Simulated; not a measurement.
## Simulated STM of Rh(100)-(2x1)-Pb surface alloy

Wanted: filled- and empty-state images of Rh(100)-(2x1)-Pb surface alloy.

Main program and level: unnamed code; plane-wave DFT, PBE, built-in PAW, in the first sound run; inputs show where later runs differ.

This is a report of a sequence of runs, with most program output left out.

### 1. Starting point

The cell holds 8 atoms: 7 Rh and 1 Pb. Cell: a = 5.374 Å, b = 2.687 Å, c = 23.064 Å, α = 90.0°, β = 90.0°, γ = 90.0°. Vacuum lies along c.

### 2. Relaxation

The structure is relaxed first, because levels and dipoles at a surface follow the positions of the outer atoms.

File input.yaml:

```yaml
crystal:
  lattice:
    - [5.374011537, 0.0, 0.0]
    - [0.0, 2.6870057685, 0.0]
    - [0.0, 0.0, 23.064]
  atoms:
    - { symbol: Rh, position: [0.25, 0.5, 0.3685397156] }
    - { symbol: Rh, position: [0.75, 0.5, 0.3685397156] }
    - { symbol: Rh, position: [0.0, 0.0, 0.4509191814] }
    - { symbol: Rh, position: [0.5, 0.0, 0.4509191814] }
    - { symbol: Rh, position: [0.25, 0.5, 0.5332986472] }
    - { symbol: Rh, position: [0.75, 0.5, 0.5332986472] }
    - { symbol: Rh, position: [0.0, 0.0, 0.6156781131] }
    - { symbol: Pb, position: [0.5, 0.0, 0.6314602844] }
kpoints:
  mp_grid: { grid: [5, 10, 1] }
hamiltonian:
  xc: pbe
scf:
  occupations: { method: fermi_dirac, width: 0.1 }
  convergence: { dr2_threshold: 1.0e-08 }
efield:
  axis: 3
  dipole_correction: true
  ramp_position: 0.97
  ramp_width: 0.06
relax:
  f_tol: 0.015
  max_steps: 90
  constraints: [{ sites: [0, 1, 2, 3] }]
output:
  write_potential: true
  write_density: true
  volumetric_format: npy
```

On the command line:

```
> dft run input.yaml --threads 2 --pin off --max-ram 3072MiB --backend cpu --events-out ev --progress --plain --runs-dir out
```

It took 92 s on 2 threads of AMD EPYC 7R43, shared host; peak memory 0.84 GiB; 3 min of CPU time.

Relaxation path:

```csv
step,energy less that of the first step (eV),largest force component (eV/Å)
1,0.0000,0.6623
2,-0.0565,0.1813
3,-0.0608,0.0659
4,-0.0618,0.0022
```

Forces are held to the 4 operations that the run works with; a distortion that breaks them can't arise in this run.

The atoms that moved most (Å):

```csv
atom,dx,dy,dz,length
Pb8,0.000,0.000,0.208,0.208
Rh5,0.011,0.000,0.007,0.013
Rh6,-0.011,0.000,0.007,0.013
```

This step gave:

```yaml
energy_at_zero_smearing: -56722.9656 eV
work_function_upper_face: 4.042 eV
work_function_lower_face: 5.013 eV
dipole_along_the_normal: 0.07755 e·Å
step_between_the_vacuum_levels: -0.9718 eV
```

The relaxation took 4 steps and lowered the energy by 0.062 eV; the largest force on the free atoms ends at 0.0022 eV/Å.

The work function of the upper face is 4.04 eV.

### 3. Band densities for the images

This step: plane-wave DFT, PBE, built-in PAW; Tersoff-Hamann images.

In the Tersoff-Hamann model the current follows the density of the states between the Fermi level and the bias, at the tip's place. That density is a faint tail, so the mesh is dense, empty bands are added and converged tightly, and narrow windows give the spectrum.

File input.yaml:

```yaml
crystal:
  lattice:
    - [5.374011537, 0.0, 0.0]
    - [0.0, 2.6870057685, 0.0]
    - [0.0, 0.0, 23.064]
  atoms:
    - { symbol: Rh, position: [0.25, 0.5, 0.3685397156] }
    - { symbol: Rh, position: [0.75, 0.5, 0.3685397156] }
    - { symbol: Rh, position: [0.0, 0.0, 0.4509191814] }
    - { symbol: Rh, position: [0.5, 0.0, 0.4509191814] }
    - { symbol: Rh, position: [0.25207565, 0.5, 0.5336030681] }
    - { symbol: Rh, position: [0.74792435, 0.5, 0.5336030681] }
    - { symbol: Rh, position: [0.0, 0.0, 0.6156158216] }
    - { symbol: Pb, position: [0.5, 0.0, 0.6404794686] }
kpoints:
  mp_grid: { grid: [12, 22, 1] }
hamiltonian:
  xc: pbe
scf:
  occupations: { method: fermi_dirac, width: 0.05 }
  convergence: { dr2_threshold: 1.0e-09 }
  n_extra_bands: 18
efield:
  axis: 3
  dipole_correction: true
  ramp_position: 0.97
  ramp_width: 0.06
output:
  band_densities:
    - { e_range: [-0.3, 0] }
    - { e_range: [-1.0, 0] }
    - { e_range: [-2.0, 0] }
    - { e_range: [0, 0.3] }
    - { e_range: [0, 1.0] }
    - { e_range: [0, 2.0] }
    - { e_range: [-2.0, -1.8] }
    - { e_range: [-1.8, -1.6] }
    - { e_range: [-1.6, -1.4] }
    - { e_range: [-1.4, -1.2] }
    - { e_range: [-1.2, -1.0] }
    - { e_range: [-1.0, -0.8] }
    - { e_range: [-0.8, -0.6] }
    - { e_range: [-0.6, -0.4] }
    - { e_range: [-0.4, -0.2] }
    - { e_range: [-0.2, 0.0] }
    - { e_range: [0.0, 0.2] }
    - { e_range: [0.2, 0.4] }
    - { e_range: [0.4, 0.6] }
    - { e_range: [0.6, 0.8] }
    - { e_range: [0.8, 1.0] }
    - { e_range: [1.0, 1.2] }
    - { e_range: [1.2, 1.4] }
    - { e_range: [1.4, 1.6] }
    - { e_range: [1.6, 1.8] }
    - { e_range: [1.8, 2.0] }
  band_residual_tolerance: 0.0001
  dos: { projected: true, e_range: [-5, 4] }
  write_potential: true
  write_density: true
  volumetric_format: npy
```

Elapsed: 3.2 min, on 2 threads; peak memory 2.4 GiB; 6.4 min of CPU time.

This step gave:

* energy at zero smearing: -56722.9375 eV
* work function, upper face: 4.056 eV
* work function, lower face: 5.015 eV
* dipole along the normal: 0.07648 e·Å
* decay constant at -0.3 V: 1.157 Å⁻¹
* decay constant at -1 V: 1.172 Å⁻¹
* decay constant at -2 V: 1.202 Å⁻¹
* decay constant at +0.3 V: 1.123 Å⁻¹
* decay constant at +1 V: 1.036 Å⁻¹
* decay constant at +2 V: 0.9337 Å⁻¹
* step between the vacuum levels: -0.9584 eV

Tip height over the top atom over a1 and a2. Constant current at the density 2.630e-05 e/Å^3, sample bias +0.3 V.

Values in Å, 12 rows by 16 columns, each cell a mean:
```
3.36 3.37 3.38 3.42 3.49 3.56 3.62 3.66 3.67 3.66 3.61 3.55 3.48 3.42 3.38 3.36
3.35 3.35 3.37 3.42 3.48 3.55 3.62 3.66 3.67 3.65 3.61 3.54 3.47 3.41 3.37 3.35
3.32 3.33 3.35 3.40 3.47 3.54 3.61 3.65 3.67 3.65 3.60 3.54 3.46 3.39 3.35 3.33
3.30 3.31 3.33 3.38 3.46 3.54 3.60 3.65 3.66 3.64 3.60 3.53 3.45 3.38 3.33 3.31
3.28 3.29 3.32 3.37 3.45 3.53 3.60 3.64 3.66 3.64 3.59 3.52 3.44 3.36 3.31 3.29
3.27 3.28 3.31 3.36 3.44 3.52 3.59 3.64 3.66 3.64 3.59 3.52 3.43 3.36 3.30 3.28
3.28 3.28 3.31 3.37 3.44 3.53 3.60 3.64 3.66 3.64 3.59 3.52 3.44 3.36 3.31 3.28
3.29 3.30 3.33 3.38 3.45 3.53 3.60 3.64 3.66 3.64 3.59 3.52 3.44 3.37 3.32 3.30
3.32 3.33 3.35 3.40 3.46 3.54 3.61 3.65 3.67 3.65 3.60 3.53 3.46 3.39 3.34 3.32
3.34 3.35 3.37 3.41 3.47 3.55 3.61 3.66 3.67 3.65 3.61 3.54 3.47 3.40 3.36 3.34
3.36 3.36 3.38 3.42 3.48 3.56 3.62 3.66 3.67 3.66 3.61 3.55 3.48 3.42 3.38 3.36
3.36 3.37 3.39 3.43 3.49 3.56 3.62 3.66 3.68 3.66 3.61 3.55 3.48 3.42 3.38 3.37
```
Columns: a1 from 0 to 0.944; rows upwards: a2 from 0 to 0.944.

Tip height over the top atom over a1 and a2. Constant current at the density 1.186e-04 e/Å^3, sample bias +1 V.

Values in Å, 12 rows by 16 columns, each cell a mean:
```
3.28 3.29 3.33 3.39 3.48 3.57 3.64 3.69 3.70 3.68 3.63 3.56 3.47 3.39 3.32 3.29
3.27 3.28 3.32 3.39 3.48 3.56 3.64 3.68 3.70 3.68 3.63 3.55 3.47 3.38 3.32 3.28
3.26 3.27 3.31 3.38 3.47 3.56 3.63 3.68 3.69 3.67 3.62 3.55 3.46 3.37 3.30 3.27
3.24 3.26 3.30 3.37 3.46 3.55 3.62 3.67 3.69 3.67 3.62 3.54 3.45 3.36 3.29 3.26
3.23 3.25 3.29 3.36 3.45 3.55 3.62 3.67 3.68 3.66 3.61 3.54 3.44 3.35 3.28 3.24
3.23 3.24 3.29 3.36 3.45 3.54 3.62 3.67 3.68 3.66 3.61 3.53 3.44 3.35 3.28 3.24
3.23 3.25 3.29 3.36 3.45 3.54 3.62 3.67 3.68 3.66 3.61 3.54 3.44 3.35 3.28 3.24
3.24 3.25 3.30 3.37 3.46 3.55 3.62 3.67 3.69 3.67 3.62 3.54 3.45 3.36 3.29 3.25
3.25 3.27 3.31 3.38 3.47 3.56 3.63 3.68 3.69 3.67 3.62 3.55 3.46 3.37 3.30 3.26
3.26 3.28 3.32 3.39 3.47 3.56 3.63 3.68 3.70 3.68 3.63 3.55 3.46 3.38 3.31 3.27
3.27 3.29 3.33 3.39 3.48 3.57 3.64 3.69 3.70 3.68 3.63 3.56 3.47 3.38 3.32 3.28
3.28 3.29 3.33 3.40 3.48 3.57 3.64 3.69 3.70 3.68 3.63 3.56 3.47 3.39 3.32 3.29
```
Columns: a1 from 0 to 0.944; rows upwards: a2 from 0 to 0.944.

Tip height over the top atom over a1 and a2. Constant current at the density 7.381e-05 e/Å^3, sample bias -1 V.

Values in Å, 12 rows by 16 columns, each cell a mean:
```
3.516 3.512 3.504 3.498 3.501 3.514 3.533 3.549 3.555 3.548 3.531 3.512 3.500 3.498 3.504 3.513
3.512 3.508 3.499 3.492 3.494 3.507 3.525 3.542 3.548 3.540 3.524 3.505 3.493 3.493 3.500 3.508
3.504 3.498 3.489 3.482 3.483 3.494 3.512 3.528 3.534 3.527 3.510 3.493 3.482 3.482 3.490 3.499
3.496 3.491 3.481 3.473 3.473 3.483 3.500 3.516 3.521 3.514 3.499 3.482 3.472 3.473 3.483 3.492
3.489 3.484 3.474 3.464 3.462 3.472 3.488 3.503 3.509 3.502 3.486 3.470 3.462 3.465 3.475 3.485
3.486 3.481 3.471 3.461 3.459 3.468 3.484 3.499 3.505 3.497 3.482 3.466 3.458 3.461 3.472 3.482
3.488 3.483 3.472 3.463 3.461 3.470 3.486 3.502 3.507 3.500 3.485 3.469 3.461 3.463 3.474 3.484
3.493 3.488 3.478 3.469 3.468 3.478 3.495 3.510 3.516 3.509 3.493 3.477 3.468 3.470 3.479 3.489
3.502 3.497 3.487 3.480 3.480 3.492 3.509 3.525 3.531 3.523 3.507 3.490 3.480 3.480 3.488 3.498
3.509 3.504 3.495 3.489 3.490 3.502 3.521 3.537 3.543 3.535 3.519 3.501 3.489 3.489 3.496 3.505
3.515 3.511 3.503 3.497 3.499 3.512 3.531 3.548 3.554 3.546 3.529 3.511 3.498 3.497 3.503 3.512
3.517 3.513 3.505 3.500 3.503 3.516 3.535 3.551 3.557 3.550 3.533 3.514 3.502 3.500 3.506 3.514
```
Columns: a1 from 0 to 0.944; rows upwards: a2 from 0 to 0.944.

Tip height over the top atom over a1 and a2. Constant current at the density 1.102e-04 e/Å^3, sample bias -2 V.

Values in Å, 12 rows by 16 columns, each cell a mean:
```
3.48 3.48 3.48 3.48 3.50 3.53 3.56 3.58 3.58 3.58 3.55 3.53 3.50 3.48 3.48 3.48
3.47 3.47 3.47 3.48 3.50 3.52 3.55 3.57 3.58 3.57 3.55 3.52 3.49 3.48 3.47 3.47
3.47 3.46 3.46 3.47 3.48 3.51 3.54 3.56 3.56 3.55 3.53 3.51 3.48 3.47 3.46 3.46
3.46 3.46 3.46 3.46 3.47 3.50 3.52 3.54 3.55 3.54 3.52 3.49 3.47 3.46 3.46 3.46
3.45 3.45 3.45 3.45 3.46 3.49 3.51 3.53 3.54 3.53 3.51 3.48 3.46 3.45 3.45 3.45
3.45 3.45 3.45 3.45 3.46 3.48 3.51 3.53 3.53 3.52 3.50 3.48 3.46 3.45 3.45 3.45
3.45 3.45 3.45 3.45 3.46 3.48 3.51 3.53 3.54 3.53 3.51 3.48 3.46 3.45 3.45 3.45
3.46 3.45 3.45 3.46 3.47 3.49 3.52 3.54 3.54 3.54 3.51 3.49 3.47 3.46 3.45 3.45
3.46 3.46 3.46 3.47 3.48 3.51 3.53 3.55 3.56 3.55 3.53 3.50 3.48 3.47 3.46 3.46
3.47 3.47 3.47 3.47 3.49 3.52 3.54 3.56 3.57 3.56 3.54 3.51 3.49 3.47 3.47 3.47
3.48 3.47 3.48 3.48 3.50 3.53 3.55 3.58 3.58 3.57 3.55 3.52 3.50 3.48 3.48 3.47
3.48 3.48 3.48 3.49 3.50 3.53 3.56 3.58 3.59 3.58 3.56 3.53 3.50 3.48 3.48 3.48
```
Columns: a1 from 0 to 0.944; rows upwards: a2 from 0 to 0.944.

Density over a1 and a2. Constant height 3.5 Å over the top atom, sample bias +2 V.

Values in units of 1e-4 e/Å³, 12 rows by 16 columns, each cell a mean:
```
2.8 2.9 3.3 3.8 4.6 5.5 6.4 7.1 7.3 7.0 6.3 5.4 4.5 3.8 3.2 2.9
2.8 2.9 3.2 3.8 4.6 5.5 6.3 7.0 7.2 6.9 6.2 5.4 4.5 3.7 3.2 2.9
2.7 2.9 3.2 3.7 4.5 5.3 6.2 6.8 7.1 6.8 6.1 5.3 4.4 3.7 3.1 2.8
2.7 2.8 3.1 3.7 4.4 5.3 6.1 6.7 6.9 6.6 6.0 5.2 4.3 3.6 3.1 2.8
2.6 2.8 3.1 3.6 4.3 5.2 6.0 6.6 6.8 6.5 5.9 5.1 4.3 3.6 3.0 2.7
2.6 2.8 3.1 3.6 4.3 5.1 5.9 6.5 6.7 6.5 5.9 5.0 4.2 3.5 3.0 2.7
2.6 2.8 3.1 3.6 4.3 5.2 6.0 6.6 6.8 6.5 5.9 5.1 4.2 3.5 3.0 2.7
2.7 2.8 3.1 3.6 4.4 5.2 6.0 6.6 6.9 6.6 5.9 5.1 4.3 3.6 3.1 2.8
2.7 2.8 3.2 3.7 4.5 5.3 6.2 6.8 7.0 6.7 6.1 5.2 4.4 3.7 3.1 2.8
2.8 2.9 3.2 3.8 4.5 5.4 6.3 6.9 7.1 6.9 6.2 5.3 4.4 3.7 3.2 2.9
2.8 2.9 3.3 3.8 4.6 5.5 6.4 7.0 7.3 7.0 6.3 5.4 4.5 3.8 3.2 2.9
2.8 3.0 3.3 3.9 4.6 5.5 6.4 7.1 7.3 7.0 6.3 5.4 4.5 3.8 3.2 2.9
```
Columns: a1 from 0 to 0.944; rows upwards: a2 from 0 to 0.944.

Local density of states 4 A over the top atom against energy, zero at the Fermi level; values in e/(Å³ eV):

```csv
energy (eV),mean over the cell,over Pb (atom 8),over Rh (atom 7)
-1.90,6.7e-6,1.0e-5,3.9e-6
-1.70,9.2e-6,1.3e-5,6.4e-6
-1.50,1.3e-5,1.5e-5,1.2e-5
-1.30,1.3e-5,1.9e-5,9.6e-6
-1.10,1.0e-5,1.3e-5,9.4e-6
-0.90,1.6e-5,1.7e-5,1.8e-5
-0.70,2.9e-5,2.3e-5,3.6e-5
-0.50,2.6e-5,2.4e-5,3.0e-5
-0.30,2.1e-5,2.3e-5,2.2e-5
-0.10,2.3e-5,3.9e-5,1.3e-5
0.10,2.3e-5,3.3e-5,1.6e-5
0.30,3.5e-5,4.6e-5,2.9e-5
0.50,2.7e-5,3.4e-5,2.3e-5
0.70,5.3e-5,8.6e-5,2.9e-5
0.90,7.3e-5,1.1e-4,4.4e-5
1.10,9.0e-5,1.3e-4,5.4e-5
1.30,1.3e-4,2.0e-4,6.8e-5
1.50,1.4e-4,2.0e-4,1.0e-4
1.70,1.2e-4,1.9e-4,7.4e-5
1.90,2.2e-4,3.1e-4,1.5e-4
```

States from 0 to 2 eV. Table of planar mean of the window's density by height over the top atom:

```csv
height over the top atom (Å),planar mean of the window's density (e/Å³)
1.50,0.0151
1.75,0.0102
2.00,0.00678
2.25,0.00441
2.50,0.00284
2.75,0.00182
3.00,0.00116
3.25,7.4e-4
3.50,4.7e-4
3.75,2.9e-4
4.00,1.8e-4
4.25,1.1e-4
4.50,7.2e-5
4.75,4.5e-5
5.00,2.8e-5
5.25,1.7e-5
5.50,1.1e-5
5.75,6.8e-6
6.00,4.3e-6
6.25,2.7e-6
6.50,1.7e-6
6.75,1.1e-6
```

Projected DOS per atom over height of the atomic layer and energy from the Fermi level. Layers: Rh2 Rh2 Rh2 Rh Pb from below.

Values in states/eV, 22 rows by 5 columns, each cell a mean:
```
0.16 0.18 0.23 0.20 0.51
0.18 0.22 0.19 0.26 0.48
0.20 0.22 0.22 0.23 0.49
0.22 0.25 0.26 0.32 0.74
0.21 0.22 0.20 0.24 0.51
0.28 0.26 0.25 0.31 0.60
0.43 0.30 0.34 0.39 0.63
0.70 0.65 0.71 0.52 0.39
1.90 1.94 1.66 1.30 0.40
1.72 1.58 1.37 1.39 0.39
2.30 1.61 1.41 2.06 0.36
2.31 1.32 1.79 2.34 0.38
2.08 1.19 1.46 1.95 0.33
2.01 1.04 1.15 2.05 0.42
2.11 0.94 1.28 2.07 0.43
2.02 2.19 2.08 2.36 0.62
1.70 1.49 1.64 1.39 0.53
1.20 1.22 1.80 1.50 0.46
1.40 1.27 1.71 2.04 0.76
1.27 1.31 1.33 1.32 0.44
1.10 1.66 1.23 0.76 0.30
1.06 2.55 1.80 0.58 0.26
```
Columns: height of the atomic layer (Å) from 8.5 to 14.8 (not evenly spaced); rows upwards: energy from the Fermi level (eV) from -4.97 to 3.92.

Band density in the ca plane at fractional y = 0.000, with atoms of Rh and Pb within 0.2 Å of it.

Ten steps, logarithmic in the rise over the least value, from '0' (0.00 Å⁻³) to '9' (0.29 Å⁻³), each cell a mean:
```
00111112588987411026888753100000000000000000
00122221246754211114676542100000000000000000
01122221123431112211344321100000000000000000
01223221112221112211122221100000000000000000
01122221235642112211111222110000000000000000
00112212467865311111112222210000000000000000
00111112589997410111112222210000000000000000
00111112578886311111112222210000000000000000
01122221246754211111111222210000000000000000
01223222123431112211111222100000000000000000
01223221112221122211233221100000000000000000
01122221235642112112455432100000000000000000
00112211467875311125777642100000000000000000
00111112599997410037999853100000000000000000
```
Columns run along c (16.0 Å, from fractional 0.28 to 0.97 of the cell), rows up along a (5.4 Å). Atoms in or near the plane, at fractional coordinates: Rh at (0.45, 0.00), Rh at (0.45, 0.50), Rh at (0.62, 0.00), Pb at (0.64, 0.50).

Band density in the ca plane at fractional y = 0.000, with atoms of Rh and Pb within 0.2 Å of it.

Ten steps, logarithmic in the rise over the least value, from '0' (0.0 Å⁻³) to '9' (1.3 Å⁻³), each cell a mean:
```
00112112478876310136898753210000000000000000
01122221246653211113676542100000000000000000
01123321123321112111344322100000000000000000
01223321112221112211122221100000000000000000
01122221135542112211111121100000000000000000
00112211356764211111111211110000000000000000
00111112588986310111112221110000000000000000
00111112477876311111102211110000000000000000
01122221246753211211111211110000000000000000
01123321123421112211112221100000000000000000
01223321112221112211233221100000000000000000
01122221234542112112465432100000000000000000
00112222357765211125787653110000000000000000
00111112589986310137999863210000000000000000
```
Columns run along c (16.0 Å, from fractional 0.28 to 0.97 of the cell), rows up along a (5.4 Å). Atoms in or near the plane, at fractional coordinates: Rh at (0.45, 0.00), Rh at (0.45, 0.50), Rh at (0.62, 0.00), Pb at (0.64, 0.50).

Band density in the ca plane at fractional y = 0.000, with atoms of Rh and Pb within 0.2 Å of it.

Values in Å⁻³, 8 rows by 16 columns, each cell a mean:
```
0.0 0.0 0.0 0.4 0.6 0.1 0.1 1.0 0.7 0.1 0.0 0.0 0.0 0.0 0.0 0.0
0.0 0.1 0.1 0.1 0.1 0.0 0.0 0.1 0.1 0.0 0.0 0.0 0.0 0.0 0.0 0.0
0.0 0.1 0.1 0.1 0.2 0.1 0.0 0.0 0.0 0.0 0.0 0.0 0.0 0.0 0.0 0.0
0.0 0.0 0.0 0.7 0.9 0.1 0.0 0.0 0.0 0.0 0.0 0.0 0.0 0.0 0.0 0.0
0.0 0.0 0.0 0.5 0.7 0.1 0.0 0.0 0.0 0.0 0.0 0.0 0.0 0.0 0.0 0.0
0.0 0.1 0.1 0.1 0.1 0.0 0.0 0.0 0.1 0.0 0.0 0.0 0.0 0.0 0.0 0.0
0.0 0.1 0.1 0.1 0.2 0.0 0.0 0.3 0.2 0.0 0.0 0.0 0.0 0.0 0.0 0.0
0.0 0.0 0.0 0.7 0.9 0.1 0.1 1.5 1.0 0.1 0.0 0.0 0.0 0.0 0.0 0.0
```
Columns run along c (16.0 Å, from fractional 0.28 to 0.97 of the cell), rows up along a (5.4 Å). Atoms in or near the plane, at fractional coordinates: Rh at (0.45, 0.00), Rh at (0.45, 0.50), Rh at (0.62, 0.00), Pb at (0.64, 0.50).

By hand: a state at energy E under a flat barrier decays with κ = 0.512 √(barrier in eV) Å⁻¹. For the window at +0.3 V the mean barrier is 4.06 − (+0.15) = 3.91 eV, so κ = 1.01 Å⁻¹ for states at the zone centre; the fit gives 1.12 Å⁻¹. It is larger, as for states with momentum along the surface, which decay faster.

Over the biases and setpoints the corrugation runs from 0.10 to 0.58 Å.

### 4. The same run with other settings

A run with a changed input: it repeats the earlier run that gave the images with kpoints.mp_grid.grid from [12, 22, 1] to [3, 6, 1]; its output block differs too.

input.yaml, the sections that differ from step 3:

```yaml
kpoints:
  mp_grid: { grid: [3, 6, 1] }
output:
  band_densities: [{ e_range: [-1.0, 0] }, { e_range: [0, 1.0] }]
  write_potential: true
  write_density: true
  volumetric_format: npy
# crystal, hamiltonian, scf, efield: as in step 3
```

It took 16 s on 2 threads; peak memory 0.78 GiB.

```csv
quantity,this run,earlier run,difference
"work function, upper face (eV)",4.002,4.056,-0.055
"work function, lower face (eV)",5.017,5.015,0.0019
dipole along the normal (e·Å),0.08100,0.07648,0.0045
decay constant at -1 V (Å⁻¹),1.185,1.172,0.013
"corrugation at -1 V, setpoint from 3.5 Å (Å)",0.1009,0.1016,-7.3e-4
decay constant at +1 V (Å⁻¹),0.9864,1.036,-0.049
"corrugation at +1 V, setpoint from 3.5 Å (Å)",0.4786,0.4778,8.5e-4
```

What moves beyond 0.01 in its unit (for the dipole 0.5 % and 5e-5 e·Å, for corrugations under 0.1 Å a tenth of their size): dipole along the normal (+0.00452 e·Å), work function, upper face (-0.0547 eV), decay constant at +1 V (-0.0492 Å⁻¹) and decay constant at -1 V (+0.0134 Å⁻¹).

The change shows in the results, which are not taken further.

### 5. Results

| Property | Result |
| --- | --- |
| work function | 4.06 eV |
| filled states, sample bias -0.3 V, setpoint the mean density at 3.5 Å | corrugation 0.54 Å, highest over Pb |
| filled states, sample bias -1 V, setpoint the mean density at 3.5 Å | corrugation 0.10 Å, highest over Pb |
| filled states, sample bias -2 V, setpoint the mean density at 3.5 Å | corrugation 0.14 Å, highest over Pb |
| empty states, sample bias +0.3 V, setpoint the mean density at 3.5 Å | corrugation 0.41 Å, highest over Pb |
| empty states, sample bias +1 V, setpoint the mean density at 3.5 Å | corrugation 0.48 Å, highest over Pb |
| empty states, sample bias +2 V, setpoint the mean density at 3.5 Å | corrugation 0.58 Å, highest over Pb |

**Reading.** The bright spots lie over Pb in the filled states and over Pb in the empty states, with corrugations from 0.10 to 0.58 Å. Between 3 and 5 Å the density falls as exp(−2κz) with κ from 0.93 to 1.20 Å⁻¹, so the current drops by a factor of 6.5 to 11 per ångström. The Tersoff-Hamann model takes an s-wave tip and leaves out forces between tip and sample. The in-plane cell was held at the value typed in, not relaxed. Spin-orbit coupling is left out, which matters for the bands of elements this heavy.

[Logs are printed without paths, hosts, clocks, repeated set-up lines and the standing remarks that a program may print on its own settings, such as how far it seeks lower states.]

[Hosts, paths, dates, database ids (printed as entryN), source tags and the programs' standing remarks are cut or masked in the printed files.]
